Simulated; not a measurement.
# Ca on Pt(100): change of the work function, part 3 of 3

How does Ca on the hollow site change the work function of Pt(100) as the layer fills?

Plane-wave DFT, PBE, built-in PAW.

So far, work function, upper face (eV): step 2 (the clean slab) 5.66; step 3 (37 atoms, coverage 0.111 ML, cell 3x3) 3.21.

### 4. The covered slab, k-mesh 6×6×1, coverage 0.25 ML

System of this step: Ca/Pt(100). The cell holds 17 atoms: 16 Pt and 1 Ca. Its edges and angles: a = 5.544 Å, b = 5.544 Å, c = 26.485 Å, α = 90.0°, β = 90.0°, γ = 90.0°. Vacuum lies along c.

Another coverage, to see how the dipoles act on each other as their distance changes.

Contents of input.yaml:

```yaml
crystal:
  lattice:
    - [5.5437171646, 0.0, 0.0]
    - [0.0, 5.5437171646, 0.0]
    - [0.0, 0.0, 26.485182896]
  atoms:
    - { symbol: Pt, position: [0.25, 0.25, 0.339812643] }
    - { symbol: Pt, position: [0.0, 0.0, 0.4138162852] }
    - { symbol: Pt, position: [0.25, 0.25, 0.4895211899] }
    - { symbol: Pt, position: [0.0, 0.0, 0.5640321207] }
    - { symbol: Pt, position: [0.25, 0.75, 0.339812643] }
    - { symbol: Pt, position: [0.0, 0.5, 0.4138162852] }
    - { symbol: Pt, position: [0.25, 0.75, 0.4895211899] }
    - { symbol: Pt, position: [0.0, 0.5, 0.5640321207] }
    - { symbol: Pt, position: [0.75, 0.25, 0.339812643] }
    - { symbol: Pt, position: [0.5, 0.0, 0.4138162852] }
    - { symbol: Pt, position: [0.75, 0.25, 0.4895211899] }
    - { symbol: Pt, position: [0.5, 0.0, 0.5640321207] }
    - { symbol: Pt, position: [0.75, 0.75, 0.339812643] }
    - { symbol: Pt, position: [0.5, 0.5, 0.4138162852] }
    - { symbol: Pt, position: [0.75, 0.75, 0.4895211899] }
    - { symbol: Pt, position: [0.5, 0.5, 0.5640321207] }
    - { symbol: Ca, position: [0.25, 0.25, 0.660187357] }
kpoints:
  mp_grid: { grid: [6, 6, 1] }
hamiltonian:
  xc: pbe
scf:
  occupations: { method: fermi_dirac, width: 0.1 }
  convergence: { dr2_threshold: 1.0e-08 }
efield:
  axis: 3
  dipole_correction: true
  ramp_position: 0.97
  ramp_width: 0.06
relax:
  f_tol: 0.02
  max_steps: 60
  constraints: [{ sites: [0, 1, 4, 5, 8, 9, 12, 13] }]
output:
  dos: { projected: true, e_range: [-8, 4] }
  write_potential: true
  write_density: true
  volumetric_format: npy
  elf: true
```

On the command line:

```bash
$ dft run input.yaml --threads 4 --pin off --max-ram 16384MiB --backend cpu --events-out ev --progress --plain --runs-dir out
```

Numbers of over 12 decimals in the logs are rounded to 6 here.

What it wrote:

```text
[...]
Crystal: 17 atoms, lattice volume = 813.964 Å³
Basis set: ecut = 420 eV, 15917 PW (Γ), exchange–correlation on 80×80×360 points (8 copies of the dense FFT grid, shifted against one another)
Bands: 179, of which v1, the nominal top of the filled ones, is band 149 counted from 1 (148 counted from 0)
Symmetry: 8 space group operations
[...]
k-points: 10 of 36
[...]
SCF iter   1: F=—  HF=-202180.726817 eV  |F-HF|=—  |Δ(HF+E_count)|=         —  Δρ=1.01e-2  dr2=1.06e1  ethr=1.77e-3  p=0.520 e·Å  D=1.16e-1 V/Å  ΔV_dip=-3.06 eV  dr2_dipole=1.49e0  V_vac-E_F(+/−)=2.06/5.12 eV  ⟨swp⟩=8.7  Hψ=8123  notcnv=0  defer=22
[...]
SCF iter  13: F=-202180.530483 eV  HF=-202180.530483 eV  |F-HF|=3.06e-9  |Δ(HF+E_count)|=   1.22e-7  Δρ=4.06e-7  dr2=4.21e-9  ethr=3.36e-12  p=0.560 e·Å  D=1.24e-1 V/Å  ΔV_dip=-3.29 eV  dr2_dipole=8.95e-10  V_vac-E_F(+/−)=2.36/5.66 eV  ⟨swp⟩=15.7  Hψ=12876  notcnv=0
SCF 1 converged in 13 iterations: F = -202180.530483 eV  dr2 = 4.21e-9
[...]
relax step   1: F+E_penalty+E_count = -202180.53048325 eV  Δ(F+E_penalty+E_count) = +0.000e0 eV  max|allowed force component| = 2.127e0 eV/Å  Δτ_max = 0.0000 Å  (13 SCF iters, accepted)
[...]
SCF iter  12: F=-202181.003113 eV  HF=-202181.003113 eV  |F-HF|=1.95e-9  |Δ(HF+E_count)|=   1.95e-8  Δρ=3.89e-7  dr2=3.94e-9  ethr=3.36e-12  p=0.616 e·Å  D=1.37e-1 V/Å  ΔV_dip=-3.63 eV  dr2_dipole=1.96e-12  V_vac-E_F(+/−)=2.03/5.66 eV  ⟨swp⟩=9.3  Hψ=10731  notcnv=0
SCF 2 converged in 12 iterations: F = -202181.003113 eV  dr2 = 3.94e-9
relax step   2: F+E_penalty+E_count = -202181.00311282 eV  Δ(F+E_penalty+E_count) = -4.726e-1 eV  max|allowed force component| = 1.561e0 eV/Å  Δτ_max = 0.1949 Å  (12 SCF iters, accepted)
[...]
SCF iter  12: F=-202181.232423 eV  HF=-202181.232423 eV  |F-HF|=6.64e-9  |Δ(HF+E_count)|=   3.20e-8  Δρ=5.32e-7  dr2=5.90e-9  ethr=3.36e-12  p=0.649 e·Å  D=1.44e-1 V/Å  ΔV_dip=-3.82 eV  dr2_dipole=1.22e-10  V_vac-E_F(+/−)=1.84/5.66 eV  ⟨swp⟩=13.6  Hψ=12617  notcnv=0
SCF 3 converged in 12 iterations: F = -202181.232423 eV  dr2 = 5.90e-9
relax step   3: F+E_penalty+E_count = -202181.23242333 eV  Δ(F+E_penalty+E_count) = -2.293e-1 eV  max|allowed force component| = 4.671e-1 eV/Å  Δτ_max = 0.1950 Å  (12 SCF iters, accepted)
[...]
relax step   4: F+E_penalty+E_count = -202181.25783797 eV  Δ(F+E_penalty+E_count) = -2.541e-2 eV  max|allowed force component| = 2.436e-1 eV/Å  Δτ_max = 0.1447 Å  (12 SCF iters, accepted)
SCF iter   1: F=—  HF=-202181.266400 eV  |F-HF|=—  |Δ(HF+E_count)|=         —  Δρ=1.17e-3  dr2=3.18e-2  ethr=7.59e-5  p=0.645 e·Å  D=1.43e-1 V/Å  ΔV_dip=-3.80 eV  dr2_dipole=5.14e-3  V_vac-E_F(+/−)=1.86/5.66 eV  ⟨swp⟩=5.0  Hψ=4149  notcnv=0  defer=83
[...]
SCF iter  10: F=-202181.263273 eV  HF=-202181.263273 eV  |F-HF|=1.19e-8  |Δ(HF+E_count)|=   2.84e-8  Δρ=4.48e-7  dr2=2.26e-9  ethr=3.36e-12  p=0.648 e·Å  D=1.44e-1 V/Å  ΔV_dip=-3.82 eV  dr2_dipole=1.68e-11  V_vac-E_F(+/−)=1.85/5.66 eV  ⟨swp⟩=13.2  Hψ=12647  notcnv=0
SCF 5 converged in 10 iterations: F = -202181.263273 eV  dr2 = 2.26e-9
relax step   5: F+E_penalty+E_count = -202181.26327291 eV  Δ(F+E_penalty+E_count) = -5.435e-3 eV  max|allowed force component| = 1.699e-2 eV/Å  Δτ_max = 0.0434 Å  (10 SCF iters, accepted)
[...]
WARN: The input density's exchange-correlation potential varies sharply where the density is thin. Do not read a vacuum level from v_tot or v_xc, or from such a field of the output density. On a cell that repeats whose density bears no net charge and no dipole along the vacuum's axis use v_es (v_loc + v_h of the components); under efield.dipole_correction with no amplitude use v_es + v_field, which holds any external [...]
SCF converged after 10 iterations
Free energy (F): -202181.263273 eV
[...]
Internal energy: -202180.395723 eV  (E = F + TS)
E sigma→0 (E₀):  -202180.829498 eV
Entropy (-TS):   -0.867550 eV (-51.032 meV/atom)
Fermi energy:    4.649135 eV
Dipole field:    D = 0.144053 V/Å  (p = 0.647984 e·Å, saw-weighted, corrected)
Work function:   Φ+ = 1.8468 eV   Φ− = 5.6620 eV
[...]
--- Forces (eV/Å), atoms counted from 1 ---
  atom   1  Pt     0.00000000     0.00000000    -0.04883528
  atom   2  Pt     0.08268777     0.08268777     0.09476573
  atom   3  Pt     0.00000000     0.00000000    -0.01698814
  atom   4  Pt    -0.00141136    -0.00141136    -0.00064344
  atom   5  Pt     0.00000000     0.00000000    -0.09321362
  atom   6  Pt     0.08268777    -0.08268777     0.09476573
  atom   7  Pt     0.00000000     0.00000000    -0.00941242
  atom   8  Pt    -0.00141136     0.00141136    -0.00064344
  atom   9  Pt     0.00000000     0.00000000    -0.09321362
  atom  10  Pt    -0.08268777     0.08268777     0.09476573
  atom  11  Pt     0.00000000     0.00000000    -0.00941242
  atom  12  Pt     0.00141136    -0.00141136    -0.00064344
  atom  13  Pt     0.00000000     0.00000000    -0.10399473
  atom  14  Pt    -0.08268777    -0.08268777     0.09476573
  atom  15  Pt    -0.00000000     0.00000000    -0.00294995
  atom  16  Pt     0.00141136     0.00141136    -0.00064344
  atom  17  Ca     0.00000000     0.00000000     0.00150723
  max |Σ_I F_I| component: 2.38e-5 eV/Å
--- Band table (eV; the first three rows and the last of 10) ---
  k-point 0: bands = [... 145 lower, 4.7775, 4.8518, 4.8518, 5.2096, 5.2506, 5.3566, 5.5717, 5.6067, ... 26 higher]
  k-point 1: bands = [... 145 lower, 4.6349, 4.6627, 4.8003, 4.8291, 4.8601, 4.9275, 5.0887, 5.3033, ... 26 higher]
  k-point 2: bands = [... 145 lower, 4.5416, 4.5646, 4.5938, 4.6632, 4.6922, 4.8102, 4.9021, 4.9284, ... 26 higher]
  k-point 9: bands = [... 145 lower, 3.7204, 3.7559, 3.7559, 4.6089, 4.6272, 4.6272, 4.6835, 4.7028, ... 26 higher]
--- Relaxed structure (5 steps of the walk, 5 accepted, 0 SCFs on fresh bases) ---
  F+E_penalty+E_count = -202181.26327291 eV   max|allowed force component| = 1.699e-2 eV/Å
  atoms:
    - { symbol: Pt, position: [0.25, 0.25, 0.339812643] }
    - { symbol: Pt, position: [0.0, 0.0, 0.4138162852] }
    - { symbol: Pt, position: [0.25, 0.25, 0.491074] }
    - { symbol: Pt, position: [-0.00404023, -0.00404023, 0.566318] }
    - { symbol: Pt, position: [0.25, 0.75, 0.339812643] }
    - { symbol: Pt, position: [0.0, 0.5, 0.4138162852] }
    - { symbol: Pt, position: [0.25, 0.75, 0.490260] }
    - { symbol: Pt, position: [-0.00404023, 0.504040, 0.566318] }
    - { symbol: Pt, position: [0.75, 0.25, 0.339812643] }
    - { symbol: Pt, position: [0.5, 0.0, 0.4138162852] }
    - { symbol: Pt, position: [0.75, 0.25, 0.490260] }
    - { symbol: Pt, position: [0.504040, -0.00404023, 0.566318] }
    - { symbol: Pt, position: [0.75, 0.75, 0.339812643] }
    - { symbol: Pt, position: [0.5, 0.5, 0.4138162852] }
    - { symbol: Pt, position: [0.75, 0.75, 0.488530] }
    - { symbol: Pt, position: [0.504040, 0.504040, 0.566318] }
    - { symbol: Ca, position: [0.25, 0.25, 0.641641] }
```

Wall time 3.6 min (4 threads of Arm Neoverse V2, shared host); peak memory 3.6 GiB.

The steps of the relaxation:

| step | energy less that of the first step (eV) | largest force component (eV/Å) |
| --- | --- | --- |
| 1 | 0.0000 | 2.1272 |
| 2 | -0.4726 | 1.5610 |
| 3 | -0.7019 | 0.4671 |
| 4 | -0.7274 | 0.2436 |
| 5 | -0.7328 | 0.0170 |

Forces are held to the 8 operations that the run works with; a distortion that breaks them can't arise in this run.

The atoms that moved most (Å):

| atom | dx | dy | dz | length |
| --- | --- | --- | --- | --- |
| Ca17 | 0.000 | 0.000 | -0.491 | 0.491 |
| Pt16 | 0.022 | 0.022 | 0.061 | 0.068 |
| Pt12 | 0.022 | -0.022 | 0.061 | 0.068 |
| Pt8 | -0.022 | 0.022 | 0.061 | 0.068 |
| Pt4 | -0.022 | -0.022 | 0.061 | 0.068 |
| Pt3 | 0.000 | 0.000 | 0.041 | 0.041 |
| Pt15 | 0.000 | 0.000 | -0.026 | 0.026 |
| Pt11 | 0.000 | 0.000 | 0.020 | 0.020 |

Final coordinates:

```xyz
17
Lattice="5.5437 0.0000 0.0000 0.0000 5.5437 0.0000 0.0000 0.0000 26.4852" Properties=species:S:1:pos:R:3
Pt    1.3859    1.3859    9.0000
Pt    0.0000    0.0000   10.9600
Pt    1.3859    1.3859   13.0062
Pt   -0.0224   -0.0224   14.9990
Pt    1.3859    4.1578    9.0000
Pt    0.0000    2.7719   10.9600
Pt    1.3859    4.1578   12.9846
Pt   -0.0224    2.7943   14.9990
Pt    4.1578    1.3859    9.0000
Pt    2.7719    0.0000   10.9600
Pt    4.1578    1.3859   12.9846
Pt    2.7943   -0.0224   14.9990
Pt    4.1578    4.1578    9.0000
Pt    2.7719    2.7719   10.9600
Pt    4.1578    4.1578   12.9388
Pt    2.7943    2.7943   14.9990
Ca    1.3859    1.3859   16.9940
```

This step gave:

```yaml
energy_at_zero_smearing: -202180.8295 eV
work_function_upper_face: 1.847 eV
work_function_lower_face: 5.662 eV
dipole_along_the_normal: 0.6480 e·Å
step_between_the_vacuum_levels: -3.815 eV
```

The density of states has structure finer than the step of the table below, so its rows give means over 0.25 eV, whole bins alone (the curve runs from -8 to 1.98 eV). Peaks (eV: height): -4.870: 58.3, -3.340: 45.0, -3.280: 47.8, -3.100: 52.6, -2.950: 58.3, -2.080: 57.8, 0.030: 48.3.

The density of states by energy, zero at the Fermi level; means over each step:

| energy (eV) | density of states (states/eV a cell) |
| --- | --- |
| -7.75 | 1.33 |
| -7.50 | 2.62 |
| -7.25 | 3.31 |
| -7.00 | 3.78 |
| -6.75 | 6.28 |
| -6.50 | 10.3 |
| -6.25 | 10.2 |
| -6.00 | 18.2 |
| -5.75 | 21.7 |
| -5.50 | 23.6 |
| -5.25 | 19.5 |
| -5.00 | 17.5 |
| -4.75 | 17.5 |
| -4.50 | 18.0 |
| -4.25 | 22.0 |
| -4.00 | 26.1 |
| -3.75 | 20.2 |
| -3.50 | 22.4 |
| -3.25 | 38.6 |
| -3.00 | 31.8 |
| -2.75 | 20.9 |
| -2.50 | 21.3 |
| -2.25 | 31.0 |
| -2.00 | 31.0 |
| -1.75 | 23.0 |
| -1.50 | 28.2 |
| -1.25 | 29.5 |
| -1.00 | 26.5 |
| -0.75 | 31.1 |
| -0.50 | 27.8 |
| -0.25 | 24.4 |
| 0.00 | 30.2 |
| 0.25 | 16.9 |
| 0.50 | 9.35 |
| 0.75 | 8.72 |
| 1.00 | 7.06 |
| 1.25 | 6.84 |
| 1.50 | 5.23 |
| 1.75 | 8.13 |

Projected DOS per atom over height of the atomic layer and energy from the Fermi level. Layers: Pt4 Pt4 Pt4 Pt4 Ca from below.

Ten even steps from '_' (0.00 states/eV) to '@' (2.56 states/eV), each cell a mean:
```
......____
________..
........::
::::::::..
**##**++..
%%**++**__
%%++++##__
##==**%%..
##====##__
@@--++@@__
**==--##__
##%%####__
==++++++__
==****++__
--======__
--++==--__
--##**--__
::****::__
..----..__
__....____
__..______
__________
```
Columns: height of the atomic layer (Å) from 9 to 17.0; rows upwards: energy from the Fermi level (eV) from -7.96 to 1.95.

Electrostatic potential energy in the ca plane at fractional y = 0.250, with atoms of Pt and Ca within 0.2 Å of it. With pseudopotentials it is smooth inside the atoms' cores, unlike the true potential.

Ten even steps from '0' (-69 eV) to '9' (9 eV), each cell a mean:
```
99888999999998899999999999999999999999999999
96446899999864468999999999999999999999999999
73002799999730026999999999999999999999999999
72001699999720016999999999999999999999999999
73002799999730027999999999999999999999999999
97446899999974468999999999999999999999999999
99889999999998899999999999999999999999999999
99999999999999999999999999999999999999999999
98768999999987679999999877889999999999999999
85214799999852137999998643578999999999999999
72001699999720015999998410368999999999999999
72001699999720016999998410368999999999999999
85214799999852137999998643578999999999999999
98768999999987689999999877889999999999999999
99999999999999999999999999999999999999999999
```
Columns run along c (16.0 Å, from fractional 0.30 to 0.91 of the cell; values clipped at the 3rd and 97th percentile), rows up along a (5.5 Å). Atoms in or near the plane, at fractional coordinates: Pt at (0.34, 0.25), Pt at (0.49, 0.25), Pt at (0.34, 0.75), Pt at (0.49, 0.75), Ca at (0.64, 0.25).

ELF in the ca plane at fractional y = 0.250, with atoms of Pt and Ca within 0.2 Å of it. It is the smooth field of the valence electrons, not physical close to the nuclei.

Ten even steps from '0' (0.00) to '9' (0.84), each cell a mean:
```
33332222332223322223333210000000000000000000
34554322222245543222222221000000000000000000
46776422112367764221111111100000000000000000
57787531112478875221111111000000000000000000
46776422112367764222111111100000000000000000
34554322222235543222222221000000000000000000
33332222332223322223333210000000000000000000
33332223332223332223343100000001110000000000
33443222222234432223331246520001111000000000
35675322222356763222221699961001221100000000
57787531112477775221113999983001221100000000
47787531112477775221113999983001221100000000
35665322222356753222221699961001221100000000
33443222222234432223331246520001111000000000
33332223332223332223343100000001110000000000
```
Columns run along c (16.0 Å, from fractional 0.30 to 0.91 of the cell), rows up along a (5.5 Å). Atoms in or near the plane, at fractional coordinates: Pt at (0.34, 0.25), Pt at (0.49, 0.25), Pt at (0.34, 0.75), Pt at (0.49, 0.75), Ca at (0.64, 0.25).

Valence density in the ca plane at fractional y = 0.250, with atoms of Pt and Ca within 0.2 Å of it. It is the smooth field of the valence electrons, not physical close to the nuclei.

Values in units of 1e0 e/Å³, 8 rows by 16 columns, each cell a mean:
```
0.7 1.2 0.3 0.3 0.8 1.2 0.3 0.2 0.1 0.0 0.0 0.0 0.0 0.0 0.0 0.0
4.1 6.7 0.4 0.2 4.1 6.7 0.4 0.1 0.0 0.0 0.0 0.0 0.0 0.0 0.0 0.0
3.0 5.0 0.3 0.2 3.0 5.0 0.3 0.1 0.1 0.0 0.0 0.0 0.0 0.0 0.0 0.0
0.4 0.6 0.3 0.3 0.4 0.6 0.3 0.3 0.1 0.0 0.0 0.0 0.0 0.0 0.0 0.0
0.7 1.2 0.3 0.3 0.7 1.2 0.3 0.3 0.4 0.6 0.0 0.0 0.0 0.0 0.0 0.0
4.1 6.7 0.4 0.2 3.9 6.8 0.4 0.1 2.1 3.9 0.1 0.0 0.0 0.0 0.0 0.0
3.0 5.0 0.3 0.2 2.9 5.1 0.3 0.2 1.5 2.9 0.1 0.0 0.0 0.0 0.0 0.0
0.4 0.6 0.3 0.3 0.4 0.6 0.3 0.3 0.2 0.2 0.0 0.0 0.0 0.0 0.0 0.0
```
Columns run along c (16.0 Å, from fractional 0.30 to 0.91 of the cell), rows up along a (5.5 Å). Atoms in or near the plane, at fractional coordinates: Pt at (0.34, 0.25), Pt at (0.49, 0.25), Pt at (0.34, 0.75), Pt at (0.49, 0.75), Ca at (0.64, 0.25).

The relaxation took 5 steps and lowered the energy by 0.73 eV; the largest force on the free atoms ends at 0.017 eV/Å.

By hand: a sheet of dipoles makes a step −p/(ε₀A) in the electron's potential. With e/ε₀ = 180.95 V·Å, p = 0.6480 e·Å and A = 30.73 Å², that is −180.95 × (0.6480) / 30.73 = -3.815 eV, and the two vacuum levels of the run differ by -3.815 eV.

The covered face has 1.85 eV, -3.81 eV against the clean one; the bare back face has moved by +0.01 eV, a measure of how thin the slab is.

### 5. Adsorbate added, k-mesh 6×6×1, coverage 0.5 ML

System of this step: Ca/Pt(100). The cell holds 18 atoms: 16 Pt and 2 Ca. Cell: a = 5.544 Å, b = 5.544 Å, c = 26.485 Å, α = 90.0°, β = 90.0°, γ = 90.0°. Vacuum lies along c.

Another coverage, to see how the dipoles act on each other as their distance changes.

Changes to input.yaml since step 4:

```diff
@@ -23,2 +23,3 @@
     - { symbol: Ca, position: [0.25, 0.25, 0.660187357] }
+    - { symbol: Ca, position: [0.75, 0.75, 0.660187357] }
 kpoints:
```

What it wrote:

```text
[...]
Crystal: 18 atoms, lattice volume = 813.964 Å³
Basis set: ecut = 420 eV, 15917 PW (Γ), exchange–correlation on 80×80×360 points (8 copies of the dense FFT grid, shifted against one another)
Bands: 185, of which v1, the nominal top of the filled ones, is band 154 counted from 1 (153 counted from 0)
Symmetry: 16 space group operations
[...]
- { symbol: Pt, position: [0.25, 0.75, 0.490692] }
    - { symbol: Pt, position: [0, 0.5, 0.567810] }
[...]
- { symbol: Pt, position: [0.75, 0.75, 0.339812643] }
    - { symbol: Pt, position: [0.5, 0.5, 0.4138162852] }
    - { symbol: Pt, position: [0.75, 0.75, 0.489507] }
    - { symbol: Pt, position: [0.5, 0.5, 0.567810] }
    - { symbol: Ca, position: [0.25, 0.25, 0.645655] }
    - { symbol: Ca, position: [0.75, 0.75, 0.645655] }
[key lines of the parts left out:]
SCF converged after 10 iterations
Free energy (F): -204000.119277 eV
Fermi energy:    4.851890 eV
Dipole field:    D = 0.111437 V/Å  (p = 0.501271 e·Å, saw-weighted, corrected)
Work function:   Φ+ = 2.7085 eV   Φ− = 5.6600 eV
```

The job ended after 3.7 min (4 threads; peak memory 3.7 GiB; 15 min of CPU time).

Relaxation path:

| step | energy less that of the first step (eV) | largest force component (eV/Å) |
| --- | --- | --- |
| 1 | 0.0000 | 1.5232 |
| 2 | -0.8059 | 0.8931 |
| 3 | -0.9684 | 0.2116 |
| 4 | -0.9803 | 0.0492 |
| 5 | -0.9819 | 0.0014 |

Forces are held to the 16 operations that the run works with; a distortion that breaks them can't arise in this run.

The atoms that moved most (Å):

| atom | dx | dy | dz | length |
| --- | --- | --- | --- | --- |
| Ca18 | 0.000 | 0.000 | -0.385 | 0.385 |
| Ca17 | 0.000 | 0.000 | -0.385 | 0.385 |
| Pt4 | 0.000 | 0.000 | 0.100 | 0.100 |
| Pt8 | 0.000 | 0.000 | 0.100 | 0.100 |
| Pt16 | 0.000 | 0.000 | 0.100 | 0.100 |
| Pt12 | 0.000 | 0.000 | 0.100 | 0.100 |
| Pt7 | 0.000 | 0.000 | 0.031 | 0.031 |
| Pt11 | 0.000 | 0.000 | 0.031 | 0.031 |

The relaxed structure:

```xyz
18
Lattice="5.5437 0.0000 0.0000 0.0000 5.5437 0.0000 0.0000 0.0000 26.4852" Properties=species:S:1:pos:R:3
Pt    1.3859    1.3859    9.0000
Pt    0.0000    0.0000   10.9600
Pt    1.3859    1.3859   12.9647
Pt    0.0000    0.0000   15.0385
Pt    1.3859    4.1578    9.0000
Pt    0.0000    2.7719   10.9600
Pt    1.3859    4.1578   12.9961
Pt    0.0000    2.7719   15.0385
Pt    4.1578    1.3859    9.0000
Pt    2.7719    0.0000   10.9600
Pt    4.1578    1.3859   12.9961
Pt    2.7719    0.0000   15.0385
Pt    4.1578    4.1578    9.0000
Pt    2.7719    2.7719   10.9600
Pt    4.1578    4.1578   12.9647
Pt    2.7719    2.7719   15.0385
Ca    1.3859    1.3859   17.1003
Ca    4.1578    4.1578   17.1003
```

The relaxation took 5 steps and lowered the energy by 0.98 eV; the largest force on the free atoms ends at 0.0014 eV/Å.

The covered face has 2.71 eV, -2.95 eV against the clean one; the bare back face has moved by +0.01 eV, a measure of how thin the slab is.

### 6. Work function against coverage

This step: plane-wave DFT, PBE, built-in PAW; work function against coverage.

The runs are now put side by side.

Numbers from this step:

```yaml
work_function_of_the_clean_face: 5.655 eV
largest_change_of_the_work_function: -3.809 eV
```

Table of work function of the covered face by coverage:

| coverage (adsorbates/nm²) | work function of the covered face (eV) |
| --- | --- |
| 0.00 | 5.66 |
| 1.45 | 3.21 |
| 3.25 | 1.85 |
| 6.51 | 2.71 |

The dipole per adsorbate comes from the change of the cell's dipole. Coverage, by row:

| coverage (1/nm²) | coverage (ML) | work function (eV) | change (eV) | dipole per adsorbate, positive end outwards (debye) | mean height of the added atoms over the highest substrate atom (Å) |
| --- | --- | --- | --- | --- | --- |
| 1.446 | 0.1111 | 3.215 | -2.44 | 4.51 | 2.032 |
| 3.254 | 0.25 | 1.847 | -3.809 | 3.115 | 1.995 |
| 6.508 | 0.5 | 2.709 | -2.947 | 1.205 | 2.062 |

### 7. Results

```json
{"work function of the clean face": "5.66 eV", "work function at 0.11 ML": "3.21 eV", "work function at 0.25 ML": "1.85 eV", "work function at 0.5 ML": "2.71 eV", "dipole per adsorbate at 0.11 ML, positive end outwards": "4.51 D"}
```

Ca lowers the work function of Pt(100) at the lowest coverage, by 2.44 eV: the adsorbate layer has its positive end outwards. The dipole per adsorbate falls from 4.51 to 1.21 D as the layer fills. Neighbouring dipoles depolarise each other, and heights and bonding change with coverage too. The work function passes a minimum near 0.25 ML among the coverages run and rises again. The slab has 4 layers, at the tabulated experimental lattice constant, one starting site was run, and quantum-size effects of a slab this thin can reach one or two tenths of an eV.

[Logs are printed without paths, hosts, clocks, repeated set-up lines and the standing remarks that a program may print on its own settings, such as how far it seeks lower states.]

[Hosts, paths, dates, database ids (printed as entryN), source tags and the programs' standing remarks are cut or masked in the printed files.]

[Maps of the electrostatic potential energy from the program leave out the sawtooth potential of an applied field or a dipole correction, so their vacuum need not be flat; planar profiles and work functions include it.]
